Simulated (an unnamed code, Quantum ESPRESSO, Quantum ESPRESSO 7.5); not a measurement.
# Band edges of Cl-SnSn-Cl chair, 1 layer under strain

Aim: band edges, gap and stiffness of Cl-SnSn-Cl chair, 1 layer under biaxial strain.

Calculated with Quantum ESPRESSO 7.5; plane-wave DFT, PBE, GBRV ultrasoft pseudopotentials (geometry by the unnamed code with PAW datasets; geometry under PBE).

## (1) Starting point

The cell holds 4 atoms: 2 Cl and 2 Sn. Its edges and angles: a = 4.587 Å, b = 4.587 Å, c = 20.747 Å, α = 90.0°, β = 90.0°, γ = 120.0°. Vacuum lies along c.

This sheet is a model structure: its symmetry is held, and its stability is not tested here.

## (2) Geometry from the unnamed code

The geometry comes first, from a plane-wave PAW code, so that the later runs on this slab share one structure.

input.yaml reads:

```yaml
crystal:
  lattice:
    - [4.587, 0.0, 0.0]
    - [-2.2935, 3.9724585272, 0.0]
    - [0.0, 0.0, 20.7466666667]
  atoms:
    - { symbol: Cl, position: [0.6666666667, 0.3333333333, 0.361503856] }
    - { symbol: Sn, position: [0.6666666667, 0.3333333333, 0.4776670951] }
    - { symbol: Sn, position: [0.3333333333, 0.6666666667, 0.5223329049] }
    - { symbol: Cl, position: [0.3333333333, 0.6666666667, 0.638496144] }
kpoints:
  mp_grid: { grid: [6, 6, 1] }
hamiltonian:
  xc: pbe
scf:
  occupations: { method: fermi_dirac, width: 0.05 }
  convergence: { dr2_threshold: 1.0e-08 }
efield:
  axis: 3
  dipole_correction: true
  ramp_position: 0.97
  ramp_width: 0.04
relax:
  f_tol: 0.01
  cell: { fix: [c, alpha, beta] }
output:
  write_potential: true
  write_density: true
  volumetric_format: npy
```

Command:

```bash
dft run input.yaml --threads 4 --pin off --max-ram 8192MiB --backend cpu --events-out ev --progress --plain --runs-dir out
```

Numbers of over 12 decimals in the logs are rounded to 6 here.

What it wrote:

```text
Warning: relax.cell: scf.convergence.dr2_threshold = 1e-8 eV is looser than the 4e-10 eV advised for a relaxation that steers and ends on the stress (1e-10 eV for each atom of the cell: 4). What an SCF threshold leaves in a stress goes as its square root, and in the free energy as the threshold itself, and one threshold admits the most on a small cell: [figures from the program's tests cut] Set scf.convergence.dr2_threshold to 4e-10 eV or tighter. The threshold is an SCF's pass mark: one that does not reach it within its budget of iterations ends unconverged, or closes short of it on a stop that the run arms, and scf.convergence.dr2_threshold's page says what that costs each kind of run
Engine: dft, aarch64-unknown-linux-gnu
Pseudopotentials: kind: paw
Pseudopotential: Cl, paw, valence charge 7, recommended cutoff 420 eV (normal), Cl.paw
Pseudopotential: Sn, paw, valence charge 14, recommended cutoff 420 eV (normal), Sn.paw
Functional definition: PBE
  parameter kappa = 0.804
  parameter beta = 0.066725
  exchange = pbe_x(kappa = kappa, mu = beta*pi^2/3)
  correlation = pbe_c(beta = beta)
Crystal: 4 atoms, lattice volume = 378.039 Å³
Basis set: ecut = 420 eV, 7419 PW (Γ), exchange–correlation on 64×64×288 points (8 copies of the dense FFT grid, shifted against one another)
Bands: 26, of which v1, the nominal top of the filled ones, is band 21 counted from 1 (20 counted from 0)
Symmetry: 6 space group operations
k-points: 7 of 36 (time reversal used)
Non-local potential: Cl, projectors of the file, l = 0: 2, l = 1: 2, l = 2: 2
Non-local potential: Sn, projectors of the file, l = 0: 2, l = 1: 2, l = 2: 2, l = 3: 2
PAW form: soft (Blöchl's): semilocal exchange-correlation on the pseudo side does not see the compensation charge
PAW one-centre angular grid: Cl, 110 points (default); XC on 64 Gauss nodes
PAW one-centre angular grid: Sn, 590 points (default); XC on 64 Gauss nodes
Initial density: superposition of atomic densities (neutral atoms: chi_scale 0, normalization atom), corrected by the library's trained network
Initial wavefunctions: pseudopotential atomic-orbital guess
Functional: x = pbe(κ = 0.804, μ = 0.219515), c = pbe(β = 0.066725)
SCF iter   1: F=—  HF=-14209.544438 eV  |F-HF|=—  |Δ(HF+E_count)|=         —  Δρ=2.76e-3  dr2=1.52e-1  ethr=1.77e-3  p=0.000 e·Å  D=9.77e-5 V/Å  ΔV_dip=-0.00 eV  dr2_dipole=1.37e-8  V_vac-E_F(+/−)=6.61/6.61 eV  ⟨swp⟩=9.9  Hψ=1072  notcnv=0
efield: sawtooth ramp at fractional position 0.9700 (set: `efield.ramp_position`, or a place that a band, a saddle search or an elastic batch's reference lends), width 0.0400; the density the first Hamiltonian is built on has a dipole p = 0.000 e·Å; the dipole correction subtracts the counter field D = 9.77e-5 V/Å, which shifts the + side's vacuum level by -0.00 eV against the − side's; the planar-averaged density in the ramp window peaks in size at 4.0e-6 e/Å³
preconditioner: auto → LDOS  [insulator: Δε(μ)=0.225 eV  Ē_g=9.063 eV  σ=0.050 eV  W_gap=0.80  n_scr=54 (ndim 8)  ℏωp=9.0 eV  f_vac=0.617  D(μ)=0.27/eV (n_scr^D=2)  ε∞_Penn≈2.0  β→1.0]
SCF iter   2: F=—  HF=-14209.604551 eV  |F-HF|=—  |Δ(HF+E_count)|=   6.01e-2  Δρ=5.16e-3  dr2=3.75e-1  ethr=3.62e-4  p=0.000 e·Å  D=5.73e-5 V/Å  ΔV_dip=-0.00 eV  dr2_dipole=7.19e-8  V_vac-E_F(+/−)=5.47/5.47 eV  ⟨swp⟩=4.0  Hψ=367  notcnv=0  defer=3  recentre
SCF iter   3: F=—  HF=-14209.512574 eV  |F-HF|=—  |Δ(HF+E_count)|=   9.20e-2  Δρ=3.87e-4  dr2=1.35e-3  ethr=3.62e-4  p=0.000 e·Å  D=2.52e-5 V/Å  ΔV_dip=-0.00 eV  dr2_dipole=6.53e-10  V_vac-E_F(+/−)=6.13/6.13 eV  ⟨swp⟩=3.3  Hψ=338  notcnv=0  defer=3
SCF iter   4: F=—  HF=-14209.512716 eV  |F-HF|=—  |Δ(HF+E_count)|=   1.42e-4  Δρ=1.52e-4  dr2=7.85e-5  ethr=3.20e-6  p=0.000 e·Å  D=2.82e-6 V/Å  ΔV_dip=-0.00 eV  dr2_dipole=1.85e-10  V_vac-E_F(+/−)=6.09/6.09 eV  ⟨swp⟩=3.0  Hψ=382  notcnv=0  defer=2
SCF iter   5: F=—  HF=-14209.512737 eV  |F-HF|=—  |Δ(HF+E_count)|=   2.13e-5  Δρ=3.50e-5  dr2=4.55e-6  ethr=1.87e-7  p=0.000 e·Å  D=3.51e-6 V/Å  ΔV_dip=-0.00 eV  dr2_dipole=5.00e-10  V_vac-E_F(+/−)=6.08/6.08 eV  ⟨swp⟩=2.0  Hψ=258  notcnv=0  defer=2
SCF iter   6: F=—  HF=-14209.512878 eV  |F-HF|=—  |Δ(HF+E_count)|=   1.41e-4  Δρ=9.60e-6  dr2=4.91e-7  ethr=1.08e-8  p=-0.000 e·Å  D=-3.77e-6 V/Å  ΔV_dip=0.00 eV  dr2_dipole=1.08e-9  V_vac-E_F(+/−)=6.08/6.08 eV  ⟨swp⟩=3.0  Hψ=365  notcnv=0  defer=2
SCF iter   7: F=—  HF=-14209.512878 eV  |F-HF|=—  |Δ(HF+E_count)|=   1.98e-7  Δρ=2.83e-6  dr2=2.15e-8  ethr=1.17e-9  p=0.000 e·Å  D=3.27e-6 V/Å  ΔV_dip=-0.00 eV  dr2_dipole=7.51e-10  V_vac-E_F(+/−)=6.08/6.08 eV  ⟨swp⟩=2.0  Hψ=328  notcnv=0  defer=2
SCF iter   8: F=-14209.512878 eV  HF=-14209.512878 eV  |F-HF|=9.06e-10  |Δ(HF+E_count)|=   1.28e-7  Δρ=7.95e-7  dr2=8.47e-9  ethr=2.38e-11  p=-0.000 e·Å  D=-5.51e-6 V/Å  ΔV_dip=0.00 eV  dr2_dipole=1.77e-9  V_vac-E_F(+/−)=6.08/6.08 eV  ⟨swp⟩=9.6  Hψ=1181  notcnv=0
SCF 1 converged in 8 iterations: F = -14209.512878 eV  dr2 = 8.47e-9
  greatest PAW one-centre occupation: 0.991 electrons in one spin orbital (limit 2), on the Sn atom at site 2 (counted from 0), in its partial waves of l = 2
relax step   1: F+E_penalty+E_count = -14209.51287797 eV  Δ(F+E_penalty+E_count) = +0.000e0 eV  max|allowed force component| = 6.070e-1 eV/Å  Δτ_max = 0.0000 Å  P = +0.297 GPa  Ω = 378.039 Å³  fix = [c, alpha, beta]  reactions: c -1.351 GPa  (8 SCF iters, accepted)
Crystal: 4 atoms, lattice volume = 404.856 Å³
Basis set: ecut = 420 eV, 7851 PW (Γ), exchange–correlation on 64×64×288 points (8 copies of the dense FFT grid, shifted against one another)
Initial density: handed on by an earlier stage of this run
Initial wavefunctions: those handed on with the density
iter 1 solved again at ethr=3.40e-4 eV; its pass at ethr=3.10e-3 eV (dr2=1.43e-1 eV) is discarded
SCF iter   1: F=—  HF=-14209.715602 eV  |F-HF|=—  |Δ(HF+E_count)|=         —  Δρ=6.79e-3  dr2=1.47e-1  ethr=3.40e-4  p=-0.000 e·Å  D=-5.25e-6 V/Å  ΔV_dip=0.00 eV  dr2_dipole=2.03e-9  V_vac-E_F(+/−)=6.36/6.36 eV  ⟨swp⟩=1.7  Hψ=1266  notcnv=0
efield: sawtooth ramp at fractional position 0.9700 (set: `efield.ramp_position`, or a place that a band, a saddle search or an elastic batch's reference lends), width 0.0400; the density the first Hamiltonian is built on has a dipole p = -0.000 e·Å; the dipole correction subtracts the counter field D = -5.25e-6 V/Å, which shifts the + side's vacuum level by +0.00 eV against the − side's; the planar-averaged density in the ramp window peaks in size at 9.2e-8 e/Å³
[...]
SCF iter   8: F=-14209.750022 eV  HF=-14209.750022 eV  |F-HF|=3.45e-9  |Δ(HF+E_count)|=   1.54e-8  Δρ=2.50e-7  dr2=2.84e-10  ethr=2.38e-11  p=0.000 e·Å  D=1.21e-6 V/Å  ΔV_dip=-0.00 eV  dr2_dipole=4.24e-14  V_vac-E_F(+/−)=6.21/6.21 eV  ⟨swp⟩=8.9  Hψ=1082  notcnv=0
SCF 3 converged in 8 iterations: F = -14209.750022 eV  dr2 = 2.84e-10
relax step   3: F+E_penalty+E_count = -14209.75002158 eV  Δ(F+E_penalty+E_count) = -6.782e-2 eV  max|allowed force component| = 5.746e-1 eV/Å  Δτ_max = 0.0506 Å  P = +0.120 GPa  Ω = 441.271 Å³  energy of the carried Pulay correction = -2.732e-3 eV  fix = [c, alpha, beta]  reactions: c +0.578 GPa  (8 SCF iters, accepted)
[...]
relax step   4: F+E_penalty+E_count = -14209.76922099 eV  Δ(F+E_penalty+E_count) = -1.920e-2 eV  max|allowed force component| = 1.926e-1 eV/Å  Δτ_max = 0.0301 Å  P = +0.075 GPa  Ω = 438.182 Å³  energy of the carried Pulay correction = -2.608e-3 eV  fix = [c, alpha, beta]  reactions: c +0.226 GPa  (7 SCF iters, accepted)
[...]
relax step   5: F+E_penalty+E_count = -14209.77176894 eV  Δ(F+E_penalty+E_count) = -2.548e-3 eV  max|allowed force component| = 5.065e-3 eV/Å  Δτ_max = 0.0170 Å  P = -0.006 GPa  Ω = 440.395 Å³  energy of the carried Pulay correction = -2.697e-3 eV  fix = [c, alpha, beta]  reactions: c -0.008 GPa  (6 SCF iters, accepted)
Basis set: ecut = 420 eV, 8571 PW (Γ), exchange–correlation on 72×72×288 points (8 copies of the dense FFT grid, shifted against one another)
Initial wavefunctions: pseudopotential atomic-orbital guess (no wavefunctions were taken with the density)
iter 1 solved again at ethr=3.77e-7 eV; its pass at ethr=3.10e-3 eV (dr2=1.58e-4 eV) is discarded
SCF iter   1: F=—  HF=-14209.775083 eV  |F-HF|=—  |Δ(HF+E_count)|=         —  Δρ=7.23e-5  dr2=3.16e-6  ethr=3.77e-7  p=0.000 e·Å  D=1.26e-7 V/Å  ΔV_dip=-0.00 eV  dr2_dipole=4.82e-13  V_vac-E_F(+/−)=6.43/6.43 eV  ⟨swp⟩=3.7  Hψ=1593  notcnv=0
efield: sawtooth ramp at fractional position 0.9700 (set: `efield.ramp_position`, or a place that a band, a saddle search or an elastic batch's reference lends), width 0.0400; the density the first Hamiltonian is built on has a dipole p = 0.000 e·Å; the dipole correction subtracts the counter field D = 1.26e-7 V/Å, which shifts the + side's vacuum level by -0.00 eV against the − side's; the planar-averaged density in the ramp window peaks in size at 3.3e-7 e/Å³
preconditioner: auto → LDOS  [insulator: Δε(μ)=1.056 eV  Ē_g=7.021 eV  σ=0.050 eV  W_gap=0.52  n_scr=54 (ndim 8)  ℏωp=7.5 eV  f_vac=0.657  D(μ)=0.60/eV (n_scr^D=2)  ε∞_Penn≈2.1  β→1.0]
SCF iter   2: F=—  HF=-14209.775363 eV  |F-HF|=—  |Δ(HF+E_count)|=   2.79e-4  Δρ=1.61e-5  dr2=8.16e-7  ethr=7.53e-9  p=-0.000 e·Å  D=-1.37e-7 V/Å  ΔV_dip=0.00 eV  dr2_dipole=1.70e-13  V_vac-E_F(+/−)=6.43/6.43 eV  ⟨swp⟩=2.0  Hψ=330  notcnv=0
SCF iter   3: F=—  HF=-14209.775362 eV  |F-HF|=—  |Δ(HF+E_count)|=   7.68e-7  Δρ=5.96e-6  dr2=1.66e-7  ethr=1.94e-9  p=0.000 e·Å  D=1.17e-7 V/Å  ΔV_dip=-0.00 eV  dr2_dipole=4.75e-17  V_vac-E_F(+/−)=6.43/6.43 eV  ⟨swp⟩=2.0  Hψ=330  notcnv=0
SCF iter   4: F=-14209.775362 eV  HF=-14209.775362 eV  |F-HF|=3.91e-8  |Δ(HF+E_count)|=   3.11e-7  Δρ=1.42e-6  dr2=7.96e-9  ethr=2.38e-11  p=0.000 e·Å  D=1.22e-7 V/Å  ΔV_dip=-0.00 eV  dr2_dipole=4.21e-15  V_vac-E_F(+/−)=6.43/6.43 eV  ⟨swp⟩=10.4  Hψ=1430  notcnv=0
SCF 6 converged in 4 iterations: F = -14209.775362 eV  dr2 = 7.96e-9
relax step   6: F+E_penalty+E_count = -14209.77536226 eV  Δ(F+E_penalty+E_count) = -3.593e-3 eV  max|allowed force component| = 7.619e-3 eV/Å  Δτ_max = 0.0000 Å  P = -0.002 GPa  Ω = 440.395 Å³  fix = [c, alpha, beta]  reactions: c -0.010 GPa  stress off target by 1.73e-3 GPa on what of the cell is left free  SCF on the basis re-selected at this cell (its energy is not comparable with the rows above)  (4 SCF iters)
basis re-selected at this cell: Δ(F+E_penalty+E_count) = -3.593e-3 eV, ΔP = +0.004 GPa vs the last step (what re-selecting the basis moved, of the pressure what is left beyond the Pulay correction that the steps carried, after the strain that the cell walked since its last selection, with what the two solves' SCF thresholds leave and, on support functions, any second-order correction that the steps lacked; it is no measure of the basis error at this ecutwfc). The dense FFT grid was sized anew with the basis: this SCF ran on 36×36×144 points, the steps before it on 32×32×144, so part of this shift can come from that change (see relax.cell in the input reference). [rest of the remark cut]
WARN: The output density's exchange-correlation potential varies sharply where the density is thin. Do not read a vacuum level from v_tot or v_xc, or from such a field of the output density. On a cell that repeats whose density bears no net charge and no dipole along the vacuum's axis use v_es (v_loc + v_h of the components); under efield.dipole_correction with no amplitude use v_es + v_field, which holds any externa [...]
SCF converged after 4 iterations
Free energy (F): -14209.775362 eV
Harris-Foulkes:  -14209.775362 eV  (|F-HF|=3.91e-8)
Internal energy: -14209.770897 eV  (E = F + TS)
E sigma→0 (E₀):  -14209.773130 eV
Entropy (-TS):   -0.004465 eV (-1.116 meV/atom)
Fermi energy:    -3.238951 eV
Dipole field:    D = 0.000000 V/Å  (p = 0.000000 e·Å, saw-weighted, corrected)
Work function:   Φ+ = 6.4275 eV   Φ− = 6.4275 eV
Levels:          The Fermi level and band energies are counted from a zero that moves with the ramp; work functions are not
--- Per-component energies (eV) ---
  E_band       = -677.783846
  E_kinetic    = 692.308749
  E_local      = -17133.663085  (includes V_loc(G=0)·N_el)
  E_nonlocal   = -6.929014
  E_hartree    = 8455.020457
  E_xc         = -976.248907
  E_vxc        = -431.932599  (∫ρ·V_xc dr)
  E_paw        = -9593.268450  (= ΣΔE_a)
  E_vpaw       = -707.617938  (= ΣTr[D̂ρ^β])
  E_aug_tail   = 0.000180  (compensation charges beyond the density's cutoff)
  E_efield     = 0.000000  (sawtooth field / dipole correction)
  E_vefield    = -0.000002  (∫n·V_field dr)
  E_ewald      = 4353.009172
  E_smearing   = -0.004465  (= −TS)
  E_closure    = 0.000000  (closes the sum)
  Σ components = -14209.775362   (vs F -14209.775362, Δ=0.00e0)
--- Forces (eV/Å), atoms counted from 1 ---
  atom   1  Cl     0.00000000     0.00000000     0.00594776
  atom   2  Sn     0.00000000     0.00000000    -0.00761569
  atom   3  Sn     0.00000000    -0.00000000     0.00761917
  atom   4  Cl     0.00000000    -0.00000000    -0.00595119
  max |Σ_I F_I| component: 4.55e-8 eV/Å
--- Stress (GPa, compression-positive) ---
        0.001729       0.000000       0.000000
        0.000000       0.001729      -0.000000
        0.000000      -0.000000      -0.009970
  P = ⅓ Tr σ = -0.0022 GPa (-0.022 kbar)
--- Band table (eV; the first three rows and the last of 7) ---
  k-point 0: bands = [... 17 lower, -5.3469, -5.3469, -3.9206, -3.2426, -3.2426, -1.2409, -0.0379, -0.0379, ... 1 higher]
  k-point 1: bands = [... 17 lower, -5.3821, -5.3550, -4.7471, -3.4940, -2.1869, -1.0601, 0.0690, 0.6327, ... 1 higher]
  k-point 2: bands = [... 17 lower, -5.4376, -5.3770, -5.1584, -3.8355, -1.9657, -0.5938, 1.1215, 1.8047, ... 1 higher]
  k-point 6: bands = [... 17 lower, -5.5273, -5.3059, -5.3059, -4.5044, 0.1910, 0.1910, 0.8961, 0.8961, ... 1 higher]
--- Relaxed structure (5 steps of the walk, 5 accepted, 1 SCFs on fresh bases) ---
  F+E_penalty+E_count = -14209.77536226 eV   max|allowed force component| = 7.619e-3 eV/Å   (the final SCF, on the basis selected at the relaxed cell)
  cell:  # Å, volume = 440.3953 Å³
    - [4.950874, 0, 0]
    - [-2.475437, 4.287583, 0]
    - [0, 0, 20.7466666667]
  atoms:
    - { symbol: Cl, position: [0.666667, 0.333333, 0.369505] }
    - { symbol: Sn, position: [0.666667, 0.333333, 0.484114] }
    - { symbol: Sn, position: [0.333333, 0.666667, 0.515886] }
    - { symbol: Cl, position: [0.333333, 0.666667, 0.630495] }
```

Run time: 8.6 s. Hardware: 4 threads of Arm Neoverse V2, shared host; peak memory 0.68 GiB; 32 s of CPU time.

Step by step:

```tsv
step	energy less that of the first step (eV)	largest force component (eV/Å)	pressure (GPa)	volume (Å³)
1	0.0000	0.6070	0.30	378.04
2	-0.1693	0.3175	0.77	404.86
3	-0.2371	0.5746	0.12	441.27
4	-0.2563	0.1926	0.07	438.18
5	-0.2589	0.0051	-0.01	440.40
6*	-0.2625	0.0076	0.00	440.40
```

Relaxation steps marked * repeat the geometry before them on a plane-wave basis chosen anew for their cell, so energy and pressure can jump there.

```tsv
cell as run	before	after	change
a (Å)	4.587	4.951	+7.9 %
b (Å)	4.587	4.951	+7.9 %
```

The atoms that moved most (Å, along periodic axes as changes of fractional coordinates times the final cell, across vacuum about the mean position):

```tsv
atom	dx	dy	dz	length
Cl1	0.000	0.000	0.166	0.166
Cl4	0.000	0.000	-0.166	0.166
Sn3	0.000	0.000	-0.134	0.134
Sn2	0.000	0.000	0.134	0.134
```

The relaxed structure:

```cif
data_structure
_symmetry_space_group_name_H-M 'P 1'
_symmetry_Int_Tables_number 1
_cell_length_a 4.9509
_cell_length_b 4.9509
_cell_length_c 20.7467
_cell_angle_alpha 90.000
_cell_angle_beta 90.000
_cell_angle_gamma 120.000
_cell_volume 440.40
loop_
_atom_site_label
_atom_site_type_symbol
_atom_site_fract_x
_atom_site_fract_y
_atom_site_fract_z
_atom_site_occupancy
Cl1 Cl 0.66667 0.33333 0.36951 1
Sn2 Sn 0.66667 0.33333 0.48411 1
Sn3 Sn 0.33333 0.66667 0.51589 1
Cl4 Cl 0.33333 0.66667 0.63050 1
```

Read from the output:

* free energy: -14209.7754 eV
* energy at zero smearing: -14209.7731 eV
* smearing term TS: 0.004465 eV
* Fermi energy: -3.239 eV
* symmetry operations: 6
* work function of the upper face: 6.428 eV
* work function of the lower face: 6.428 eV
* dipole along the normal: 4.40e-7 e·Å

[end of part 1 of 2]

[Logs are printed without paths, hosts, clocks, repeated set-up lines and the standing remarks that a program may print on its own settings, such as how far it seeks lower states.]

[Hosts, paths, dates, database ids (printed as entryN), source tags and the programs' standing remarks are cut or masked in the printed files.]

[Maps of the electrostatic potential energy from the unnamed code leave out the sawtooth potential of an applied field or a dipole correction, so their vacuum need not be flat; planar profiles and work functions include it.]
